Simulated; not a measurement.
# I(V) of V(110) / 5.0 Å vacuum / W(110)

Aim: the current through V(110) / 5.0 Å vacuum / W(110) against voltage, with the density solved under bias.

Method: plane-wave DFT, PBEsol, PAW files; density and current solved under bias between two reservoirs (Landauer), atoms on ideal sites; PAW set soft_1, in the first sound run; inputs show where later runs differ.

**1. The starting structure**

The cell holds 22 atoms: 12 V and 10 W. Cell: a = 2.621 Å, b = 2.621 Å, c = 64.567 Å, α = 90.0°, β = 90.0°, γ = 109.5°. It derives from V and W. Regions: left lead, 12 atoms (12 V); right lead, 10 atoms (10 W). Vacuum lies along c.

**2. Under bias**

The density is solved on a 8×8 mesh with one point along the slab's normal, since vacuum closes the cell; the transmission takes a finer 18×18 mesh, because tunnelling weighs small parts of the zone. The current is taken at 300 K, and the energy step of 0.036 eV resolves that Fermi function; the density is filled with the wider smearing of 0.1 eV, which the coarser mesh needs. The outer part of each lead acts as a reservoir. Both signs of the bias are run because the two electrodes differ.

Contents of input.yaml:

```yaml
crystal:
  lattice:
    - [1.513, -2.1397051199, 0.0]
    - [1.513, 2.1397051199, 0.0]
    - [0.0, 0.0, 64.5674653181]
  atoms:
    - { symbol: V, position: [0.0, 0.0, 0.1084137338] }
    - { symbol: V, position: [0.5, 0.5, 0.141552794] }
    - { symbol: V, position: [0.0, 0.0, 0.1746918542] }
    - { symbol: V, position: [0.5, 0.5, 0.2078309144] }
    - { symbol: V, position: [0.0, 0.0, 0.2409699746] }
    - { symbol: V, position: [0.5, 0.5, 0.2741090348] }
    - { symbol: V, position: [0.0, 0.0, 0.307248095] }
    - { symbol: V, position: [0.5, 0.5, 0.3403871552] }
    - { symbol: V, position: [0.0, 0.0, 0.3735262154] }
    - { symbol: V, position: [0.5, 0.5, 0.4066652756] }
    - { symbol: V, position: [0.0, 0.0, 0.4398043358] }
    - { symbol: V, position: [0.5, 0.5, 0.472943396] }
    - { symbol: W, position: [0.5, 0.5, 0.5503817773] }
    - { symbol: W, position: [0.0, 0.0, 0.5882933872] }
    - { symbol: W, position: [0.5, 0.5, 0.6262049971] }
    - { symbol: W, position: [0.0, 0.0, 0.6641166069] }
    - { symbol: W, position: [0.5, 0.5, 0.7020282168] }
    - { symbol: W, position: [0.0, 0.0, 0.7399398267] }
    - { symbol: W, position: [0.5, 0.5, 0.7778514365] }
    - { symbol: W, position: [0.0, 0.0, 0.8157630464] }
    - { symbol: W, position: [0.5, 0.5, 0.8536746563] }
    - { symbol: W, position: [0.0, 0.0, 0.8915862662] }
kpoints:
  mp_grid: { grid: [8, 8, 1] }
hamiltonian:
  xc: pbesol
  pseudopotentials: { kind: paw, paw: { folder: soft_1 }, xc_functional: pbe }
scf:
  occupations: { method: fermi_dirac, width: 0.1 }
  max_iter: 80
output:
  current_voltage:
    leads: [[5, 7], [16, 18]]
    bias: [0.8, -0.8, 1.6, -1.6]
    kmesh: [18, 18]
    de: 0.036
    electrode_ends: [11, 12]
  write_potential: true
  write_density: true
  volumetric_format: npy
  elf: true
```

Launch:

```sh
$ dft run input.yaml --threads 4 --pin off --max-ram 15360MiB --backend cpu --events-out ev --progress --plain --runs-dir out
```

Numbers of over 12 decimals in the logs are rounded to 6 here.

Output:

```text
Engine: dft, aarch64-unknown-linux-gnu
Pseudopotentials: kind: paw
Pseudopotential: V, paw, valence charge 13, recommended cutoff 420 eV (normal), soft_1/V.paw
Pseudopotential: W, paw, valence charge 14, recommended cutoff 420 eV (normal), soft_1/W.paw
Functional definition: PBEsol
  exchange = pbesol_x
  correlation = pbesol_c
Crystal: 22 atoms, lattice volume = 418.058 Å³
Basis set: ecut = 420 eV, 8185 PW (Γ)
Bands: 178, of which v1, the nominal top of the filled ones, is band 148 counted from 1 (147 counted from 0)
Symmetry: 4 space group operations
Space group: Cmm2 (ITA 35), of the structure as read, at distance tolerance 7.5e-5 Å
k-points: 21 of 64
Non-local potential: V, projectors of the file, l = 0: 3, l = 1: 2, l = 2: 3, l = 3: 1
Non-local potential: W, projectors of the file, l = 0: 3, l = 1: 2, l = 2: 2, l = 3: 1
PAW form: soft (Blöchl's): semilocal exchange-correlation on the pseudo side does not see the compensation charge
PAW frozen core: V, regenerated for the run's functional, and the local potential with it (the file was generated under x = pbe(κ = 0.804, μ = 0.219515), c = pbe(β = 0.066725))
PAW frozen core: W, regenerated for the run's functional, and the local potential with it (the file was generated under x = pbe(κ = 0.804, μ = 0.219515), c = pbe(β = 0.066725))
PAW one-centre angular grid: V, 590 points (default); XC on 64 Gauss nodes
PAW one-centre angular grid: W, 590 points (default); XC on 64 Gauss nodes
Initial wavefunctions: pseudopotential atomic-orbital guess
Functional: x = pbesol(κ = 0.804, μ = 0.123457), c = pbesol(β = 0.046)
SCF iter   1: F=—  HF=-137212.524788 eV  |F-HF|=—  |Δ(HF+E_count)|=         —  Δρ=8.58e-2  dr2=7.04e3  ethr=3.10e-3  ⟨swp⟩=9.0  Hψ=16735  notcnv=0
preconditioner: auto → LDOS  [metal: Δε(μ)=0.012 eV  Ē_g=4.005 eV  σ=0.100 eV  W_gap=0.03  n_scr=88 (ndim 8)  ℏωp=19.9 eV  f_vac=0.183  D(μ)=15.86/eV (n_scr^D=104)  β→1.0]
SCF iter   2: F=—  HF=-137211.747245 eV  |F-HF|=—  |Δ(HF+E_count)|=   7.78e-1  Δρ=1.14e-1  dr2=2.97e3  ethr=3.10e-3  ⟨swp⟩=6.9  Hψ=12092  notcnv=0  defer=2
SCF iter   3: F=—  HF=-137193.318078 eV  |F-HF|=—  |Δ(HF+E_count)|=    1.84e1  Δρ=3.38e-2  dr2=8.86e1  ethr=3.10e-3  ⟨swp⟩=4.3  Hψ=9735  notcnv=0
SCF iter   4: F=—  HF=-137192.663042 eV  |F-HF|=—  |Δ(HF+E_count)|=   6.55e-1  Δρ=2.01e-2  dr2=1.93e2  ethr=3.10e-3  ⟨swp⟩=4.5  Hψ=8338  notcnv=0  defer=1
SCF iter   5: F=—  HF=-137192.389594 eV  |F-HF|=—  |Δ(HF+E_count)|=   2.73e-1  Δρ=4.01e-3  dr2=3.07e0  ethr=3.10e-3  ⟨swp⟩=3.3  Hψ=6962  notcnv=0  defer=1
SCF iter   6: F=—  HF=-137192.354004 eV  |F-HF|=—  |Δ(HF+E_count)|=   3.56e-2  Δρ=9.94e-4  dr2=2.41e-1  ethr=1.04e-3  ⟨swp⟩=2.2  Hψ=5728  notcnv=0  defer=2
SCF iter   7: F=—  HF=-137192.352038 eV  |F-HF|=—  |Δ(HF+E_count)|=   1.97e-3  Δρ=3.14e-4  dr2=4.40e-2  ethr=8.15e-5  ⟨swp⟩=1.4  Hψ=3955  notcnv=0  defer=2
SCF iter   8: F=—  HF=-137192.351876 eV  |F-HF|=—  |Δ(HF+E_count)|=   1.62e-4  Δρ=1.52e-4  dr2=7.46e-3  ethr=1.49e-5  ⟨swp⟩=1.8  Hψ=4262  notcnv=0  defer=2
SCF iter   9: F=—  HF=-137192.351776 eV  |F-HF|=—  |Δ(HF+E_count)|=   9.93e-5  Δρ=3.39e-5  dr2=2.51e-4  ethr=2.52e-6  ⟨swp⟩=2.0  Hψ=4916  notcnv=0  defer=2
SCF iter  10: F=—  HF=-137192.351770 eV  |F-HF|=—  |Δ(HF+E_count)|=   6.47e-6  Δρ=1.28e-5  dr2=1.65e-5  ethr=8.46e-8  ⟨swp⟩=1.9  Hψ=4963  notcnv=0  defer=2
SCF iter  11: F=—  HF=-137192.352398 eV  |F-HF|=—  |Δ(HF+E_count)|=   6.28e-4  Δρ=4.42e-6  dr2=5.61e-7  ethr=5.59e-9  ⟨swp⟩=2.0  Hψ=5419  notcnv=0  defer=2
SCF iter  12: F=—  HF=-137192.352398 eV  |F-HF|=—  |Δ(HF+E_count)|=   2.10e-8  Δρ=2.22e-6  dr2=1.97e-7  ethr=3.38e-11  ⟨swp⟩=12.5  Hψ=12309  notcnv=0
SCF iter  13: F=-137192.352398 eV  HF=-137192.352398 eV  |F-HF|=8.38e-9  |Δ(HF+E_count)|=   9.58e-9  Δρ=6.79e-7  dr2=1.22e-8  ethr=3.38e-11  ⟨swp⟩=2.2  Hψ=5020  notcnv=0
SCF 1 converged in 13 iterations: F = -137192.352398 eV  dr2 = 1.22e-8
  greatest PAW one-centre occupation: 1.000 electrons in one spin orbital (limit 2), on the V atom at site 1 (counted from 0), in its partial waves of l = 0
bias +0 V, iteration  1: dr2 1.87e-1 eV, mean Fermi level 13.7391 eV
bias +0 V, iteration  2: dr2 9.50e-4 eV, mean Fermi level 13.7407 eV
bias +0 V, iteration  3: dr2 4.33e-4 eV, mean Fermi level 13.7397 eV
bias +0 V, iteration  4: dr2 3.41e-5 eV, mean Fermi level 13.7401 eV
bias +0 V, iteration  5: dr2 3.38e-5 eV, mean Fermi level 13.7401 eV
bias +0 V, iteration  6: dr2 1.24e-5 eV, mean Fermi level 13.7401 eV
bias +0 V, iteration  7: dr2 5.11e-7 eV, mean Fermi level 13.7402 eV
bias +0 V, iteration  8: dr2 3.46e-9 eV, mean Fermi level 13.7402 eV
bias +0.8 V, iteration  1: dr2 1.07e3 eV, mean Fermi level 13.5254 eV
bias +0.8 V, iteration  2: dr2 2.28e2 eV, mean Fermi level 13.6271 eV
bias +0.8 V, iteration  3: dr2 8.15e0 eV, mean Fermi level 13.7069 eV
bias +0.8 V, iteration  4: dr2 4.31e-2 eV, mean Fermi level 13.7199 eV
bias +0.8 V, iteration  5: dr2 8.29e-3 eV, mean Fermi level 13.7198 eV
bias +0.8 V, iteration  6: dr2 2.52e-3 eV, mean Fermi level 13.7195 eV
bias +0.8 V, iteration  7: dr2 2.18e-4 eV, mean Fermi level 13.7196 eV
bias +0.8 V, iteration  8: dr2 5.24e-5 eV, mean Fermi level 13.7196 eV
bias +0.8 V, iteration  9: dr2 5.97e-6 eV, mean Fermi level 13.7195 eV
bias +0.8 V, iteration 10: dr2 9.03e-7 eV, mean Fermi level 13.7195 eV
bias +0.8 V, iteration 11: dr2 1.80e-8 eV, mean Fermi level 13.7195 eV
bias -0.8 V, iteration  1: dr2 2.94e0 eV, mean Fermi level 13.7580 eV
bias -0.8 V, iteration  2: dr2 9.76e-2 eV, mean Fermi level 13.7570 eV
bias -0.8 V, iteration  3: dr2 9.63e-3 eV, mean Fermi level 13.7564 eV
bias -0.8 V, iteration  4: dr2 2.45e-3 eV, mean Fermi level 13.7560 eV
bias -0.8 V, iteration  5: dr2 2.02e-4 eV, mean Fermi level 13.7559 eV
bias -0.8 V, iteration  6: dr2 2.13e-5 eV, mean Fermi level 13.7558 eV
bias -0.8 V, iteration  7: dr2 1.08e-6 eV, mean Fermi level 13.7558 eV
bias -0.8 V, iteration  8: dr2 2.09e-7 eV, mean Fermi level 13.7558 eV
bias -0.8 V, iteration  9: dr2 1.63e-8 eV, mean Fermi level 13.7558 eV
bias +1.6 V, iteration  1: dr2 2.28e0 eV, mean Fermi level 13.7126 eV
bias +1.6 V, iteration  2: dr2 1.00e0 eV, mean Fermi level 13.7138 eV
bias +1.6 V, iteration  3: dr2 4.17e-1 eV, mean Fermi level 13.7126 eV
bias +1.6 V, iteration  4: dr2 8.68e-3 eV, mean Fermi level 13.7107 eV
bias +1.6 V, iteration  5: dr2 4.01e-3 eV, mean Fermi level 13.7101 eV
bias +1.6 V, iteration  6: dr2 6.59e-4 eV, mean Fermi level 13.7101 eV
bias +1.6 V, iteration  7: dr2 1.67e-4 eV, mean Fermi level 13.7100 eV
bias +1.6 V, iteration  8: dr2 7.79e-6 eV, mean Fermi level 13.7100 eV
bias +1.6 V, iteration  9: dr2 2.69e-7 eV, mean Fermi level 13.7100 eV
bias +1.6 V, iteration 10: dr2 5.98e-8 eV, mean Fermi level 13.7100 eV
bias -1.6 V, iteration  1: dr2 4.84e0 eV, mean Fermi level 13.7772 eV
bias -1.6 V, iteration  2: dr2 1.01e-1 eV, mean Fermi level 13.7809 eV
bias -1.6 V, iteration  3: dr2 2.35e-2 eV, mean Fermi level 13.7808 eV
bias -1.6 V, iteration  4: dr2 5.56e-3 eV, mean Fermi level 13.7810 eV
bias -1.6 V, iteration  5: dr2 3.79e-4 eV, mean Fermi level 13.7813 eV
bias -1.6 V, iteration  6: dr2 6.23e-5 eV, mean Fermi level 13.7815 eV
bias -1.6 V, iteration  7: dr2 6.94e-6 eV, mean Fermi level 13.7816 eV
bias -1.6 V, iteration  8: dr2 1.12e-6 eV, mean Fermi level 13.7816 eV
bias -1.6 V, iteration  9: dr2 8.11e-8 eV, mean Fermi level 13.7816 eV
transmission: 319 of 3094 steps passed
transmission: 625 of 3094 steps passed
[...]
transmission: 3185 of 3185 steps passed
WARN: The output density's exchange-correlation potential varies sharply where the density is thin. Do not read a vacuum level from v_tot or v_xc, or from such a field of the output density. On a cell that repeats whose density bears no net charge and no dipole along the vacuum's axis use v_es (v_loc + v_h of the components); under efield.dipole_correction with no amplitude use v_es + v_field, which holds any externa [...]
SCF converged after 13 iterations
Free energy (F): -137192.352398 eV
Harris-Foulkes:  -137192.352398 eV  (|F-HF|=8.38e-9)
Internal energy: -137191.431592 eV  (E = F + TS)
E sigma→0 (E₀):  -137191.891995 eV
Entropy (-TS):   -0.920807 eV (-41.855 meV/atom)
Fermi energy:    13.736779 eV
--- Per-component energies (eV) ---
  E_band       = -4212.494452
  E_kinetic    = 7752.375161
  E_local      = -383235.537319  (includes V_loc(G=0)·N_el)
  E_nonlocal   = 769.317300
  E_hartree    = 189362.149663
  E_xc         = -4022.370062
  E_vxc        = -4042.485965  (∫ρ·V_xc dr)
  E_paw        = -97696.935403  (= ΣΔE_a)
  E_vpaw       = -4180.429958  (= ΣTr[D̂ρ^β])
  E_aug_tail   = 0.013353  (compensation charges beyond the density's cutoff)
  E_ewald      = 149875.540985
  E_core_change = 4.014729  (= ΣΔE_core)
  E_smearing   = -0.920807  (= −TS)
  E_closure    = 0.000000  (closes the sum)
  Σ components = -137192.352398   (vs F -137192.352398, Δ=0.00e0)
--- Band table (eV; the first three rows and the last of 21) ---
  k-point 0: bands = [... 144 lower, 13.8909, 13.8945, 13.9461, 14.0209, 14.0311, 14.0618, 14.0945, 14.1026, ... 26 higher]
  k-point 1: bands = [... 144 lower, 13.6214, 13.6633, 13.6906, 13.7726, 13.7817, 13.8707, 13.9064, 13.9215, ... 26 higher]
  k-point 2: bands = [... 144 lower, 13.2990, 13.3129, 13.3746, 13.4132, 13.4773, 13.5287, 13.5794, 13.6362, ... 26 higher]
  k-point 20: bands = [... 144 lower, 14.2197, 14.3223, 14.4282, 14.4917, 14.6803, 14.7431, 14.8498, 15.1290, ... 26 higher]
--- Current–voltage curve ---
  leads      : [5, 7] from 7.00 to 30.54 and [16, 18] from 35.54 to 57.57 Å, reservoirs outside 21.98 and 43.55
  electrodes : end at 30.54 and 35.54 Å
  density    : 357 bands, filled at a thermal energy of 1.000e-1 eV; current at 300 K
  bias (V)   current (A)   every other point   every other energy   edges, levels   drop (V)   electrons moved   misfit (meV)   iterations
        +0      0.0000e0            0.0000e0             0.0000e0        0.0000e0     +0.000            0.00e0           57.8   8
      +0.8     6.2435e-6           7.2237e-6            6.2549e-6       1.0802e-7     +0.702           6.73e-3           46.5   11
      -0.8    -1.8105e-6          -8.2239e-7           -1.8231e-6       2.6536e-8     -0.762          -6.62e-3           84.6   9
      +1.6     8.9400e-6           1.0205e-5            8.9466e-6       1.4398e-7     +1.456           1.47e-2           80.4   10
      -1.6    -5.6723e-6          -4.3362e-6           -5.6960e-6       2.1723e-7     -1.520          -1.19e-2          119.7   9
  At 0 V the conductance is 7.8979e-6 S, 1.2198e14 S/m².
```

The job ended after 38 min (4 threads of Arm Neoverse V1, shared host; peak memory 5.4 GiB).

Reading the cycles: dr2 is the Hartree energy of the density residual (eV), the measure of convergence; HF is the Harris–Foulkes estimate of the energy, which meets the free energy F at convergence.

This run has no spin polarisation, although V can carry a moment.

This step gave:

```yaml
free_energy: -137192.3524 eV
energy_at_zero_smearing: -137191.8920 eV
fermi_energy: 13.74 eV
conductance_at_0_v: 1.22e14 S/m²
conductance_at_0_v_per_cell: 0.1019 G₀
current_at_0p8_v: 6.24e-6 A
voltage_drop_at_0p8_v: 0.7021 V
current_at_minus_0p8_v: -1.81e-6 A
voltage_drop_at_minus_0p8_v: -0.7619 V
current_at_1p6_v: 8.94e-6 A
voltage_drop_at_1p6_v: 1.456 V
current_at_minus_1p6_v: -5.67e-6 A
voltage_drop_at_minus_1p6_v: -1.520 V
cell_area: 6.475 Å²
i_v_at_the_lowest_positive_bias_per_cell: 0.1007 G₀
```

Cell area 6.475 Å². The current through one cell, I by bias:

```tsv
bias (V)	current through one cell, I (μA)
-1.60	-5.67
-0.80	-1.81
0.00	0
0.80	6.24
1.60	8.94
```

Curves for up to five of the biases; the window between the two Fermi levels is ±V/2. The transmission per spin, zone mean by energy, zero at the mean Fermi level; read off at these points:

```tsv
energy (eV)	0 V	0.8 V	-0.8 V	1.6 V	-1.6 V
-1.080	-	-	-	0.00429	0.137
-0.972	-	-	-	0.0129	0.128
-0.864	-	-	-	0.00202	0.124
-0.756	-	-	-	0.0156	0.113
-0.648	-	0.0408	0.0463	0.0132	0.0843
-0.540	-	0.0321	0.0197	0.0181	0.0652
-0.432	-	0.0591	0.0199	0.0246	0.0447
-0.324	-	0.0855	0.0279	0.0316	0.0279
-0.216	0.0761	0.0932	0.0333	0.0516	0.0197
-0.108	0.103	0.103	0.0431	0.0737	0.0160
0.000	0.108	0.101	0.0426	0.0716	0.0125
0.108	0.0762	0.129	0.00966	0.0931	0.00872
0.216	0.0529	0.125	0.00894	0.112	0.0356
0.324	-	0.0936	0.0331	0.140	0.0436
0.432	-	0.0738	0.0372	0.122	0.0481
0.540	-	0.0491	0.0339	0.118	0.0514
0.648	-	0.0380	0.0434	0.0916	0.0544
0.756	-	-	-	0.0873	0.0767
0.864	-	-	-	0.0776	0.0673
0.972	-	-	-	0.0418	0.0741
1.080	-	-	-	0.0327	0.0712
```

The open channels of the leads at 0 V, zone mean by energy, zero at the Fermi level:

```tsv
energy (eV)	channels left	channels right
-0.288	1.83	0.747
-0.252	2.00	0.759
-0.216	2.00	0.753
-0.180	1.96	0.747
-0.144	1.91	0.753
-0.108	1.91	0.821
-0.072	1.78	0.827
-0.036	1.73	0.790
0.000	1.70	0.802
0.036	1.68	0.815
0.072	1.59	0.840
0.108	1.55	0.864
0.144	1.43	0.870
0.180	1.34	0.809
0.216	1.26	0.877
0.252	1.14	0.846
0.288	1.08	0.836
```

Table of Hartree potential energy less that at 0 V, planar mean by z:

```tsv
z (Å)	0.8 V (eV)	-0.8 V (eV)	1.6 V (eV)	-1.6 V (eV)
0.0	-0.0154	0.00822	-0.0202	0.0269
2.5	0.185	-0.192	0.381	-0.372
5.0	0.365	-0.371	0.741	-0.731
7.5	0.380	-0.384	0.770	-0.759
10.0	0.379	-0.384	0.769	-0.758
12.5	0.379	-0.384	0.769	-0.757
15.0	0.375	-0.384	0.763	-0.756
17.5	0.368	-0.380	0.750	-0.751
20.0	0.361	-0.378	0.739	-0.744
22.5	0.352	-0.372	0.728	-0.741
25.0	0.344	-0.375	0.721	-0.745
27.5	0.323	-0.359	0.670	-0.742
30.0	0.318	-0.284	0.634	-0.679
32.5	0.0823	-0.0747	0.0727	-0.298
35.0	-0.341	0.243	-0.688	0.607
37.5	-0.285	0.359	-0.623	0.710
40.0	-0.334	0.364	-0.694	0.761
42.5	-0.344	0.387	-0.720	0.778
45.0	-0.360	0.398	-0.747	0.804
47.5	-0.391	0.404	-0.785	0.817
50.0	-0.407	0.410	-0.809	0.830
52.5	-0.415	0.413	-0.821	0.837
55.0	-0.419	0.415	-0.827	0.841
57.5	-0.421	0.416	-0.831	0.842
60.0	-0.371	0.366	-0.734	0.742
62.5	-0.181	0.174	-0.352	0.358
```

Electrostatic potential energy in the ca plane at fractional y = 0.000, with atoms of V and W within 0.2 Å of it. With pseudopotentials it is smooth inside the atoms' cores, unlike the true potential.

Values in eV, 5 rows by 16 columns, each cell a mean:
```
 11  15   3 -26   2  14  16  18  19  17  13  13 -18 -25  11  12
 14  13  13  -3  12  13  15  18  19  16  10  13   1  -4  13   9
 15  12  15  10  15  12  14  18  19  16   9  13   9   8  14   9
 13  13  10 -14   9  13  15  18  19  16  11  13  -7 -14  12  10
 10  15   1 -26  -1  15  16  18  19  17  13  13 -21 -27  10  13
```
Columns run along c (16.0 Å, from fractional 0.39 to 0.64 of the cell; values clipped at the 3rd and 97th percentile), rows up along a (2.6 Å). Atoms in or near the plane, at fractional coordinates: V at (0.44, 0.00), W at (0.59, 0.00).

ELF in the ca plane at fractional y = 0.000, with atoms of V and W within 0.2 Å of it. It is the smooth field of the valence electrons, not physical close to the nuclei.

Values, 5 rows by 16 columns, each cell a mean:
```
0.32 0.39 0.31 0.66 0.31 0.39 0.49 0.25 0.15 0.46 0.38 0.38 0.49 0.54 0.36 0.36
0.38 0.30 0.35 0.28 0.32 0.31 0.37 0.20 0.16 0.46 0.39 0.39 0.32 0.37 0.39 0.36
0.44 0.28 0.45 0.22 0.41 0.30 0.33 0.19 0.16 0.47 0.40 0.39 0.34 0.35 0.43 0.37
0.35 0.32 0.30 0.42 0.28 0.32 0.41 0.22 0.16 0.46 0.38 0.38 0.38 0.46 0.37 0.35
0.33 0.43 0.34 0.70 0.33 0.43 0.53 0.27 0.15 0.46 0.39 0.38 0.50 0.49 0.37 0.38
```
Columns run along c (16.0 Å, from fractional 0.39 to 0.64 of the cell), rows up along a (2.6 Å). Atoms in or near the plane, at fractional coordinates: V at (0.44, 0.00), W at (0.59, 0.00).

Valence density in the ca plane at fractional y = 0.000, with atoms of V and W within 0.2 Å of it. It is the smooth field of the valence electrons, not physical close to the nuclei.

Values in e/Å³, 5 rows by 16 columns, each cell a mean:
```
 0  0  1  7  1  0  0  0  0  0  0  0  3  4  0  0
 0  0  0  1  0  0  0  0  0  0  0  0  1  1  0  0
 0  0  0  0  0  0  0  0  0  0  0  0  0  0  0  0
 0  0  0  2  0  0  0  0  0  0  0  0  1  2  0  0
 0  0  1 10  1  0  0  0  0  0  0  0  3  4  0  0
```
Columns run along c (16.0 Å, from fractional 0.39 to 0.64 of the cell), rows up along a (2.6 Å). Atoms in or near the plane, at fractional coordinates: V at (0.44, 0.00), W at (0.59, 0.00).

The biased cycles converged, and the potential of a lead differs from one period to the next by at most 120 meV, more than the few hundredths of an eV wanted.

By hand: at 1.6 V the transmission averages 0.0723 per spin between −V/2 and V/2, so I ≈ G0 T V = 7.748×10⁻⁵ S × 0.0723 × 1.6 V = 9.0e-6 A, against 8.9e-6 A from the program's sum.

**3. Slope of the curve**

This step: plane-wave DFT, PBEsol, PAW files; density and current solved under bias between two reservoirs (Landauer), differences of the sweep; PAW set soft_1.

The dI/dV by differences by bias:

```tsv
bias (V)	dI/dV by differences (G0 a cell)
-1.200	0.0623
-0.400	0.0292
0.400	0.101
1.200	0.0435
```

Rectification, by row:

```tsv
|V| (V)	I(+V) / |I(-V)|
0.8	3.448
1.6	1.576
```

[end of part 1 of 2]

[Logs are printed without paths, hosts, clocks, repeated set-up lines and the standing remarks that a program may print on its own settings, such as how far it seeks lower states.]

[Hosts, paths, dates, database ids (printed as entryN), source tags and the programs' standing remarks are cut or masked in the printed files.]
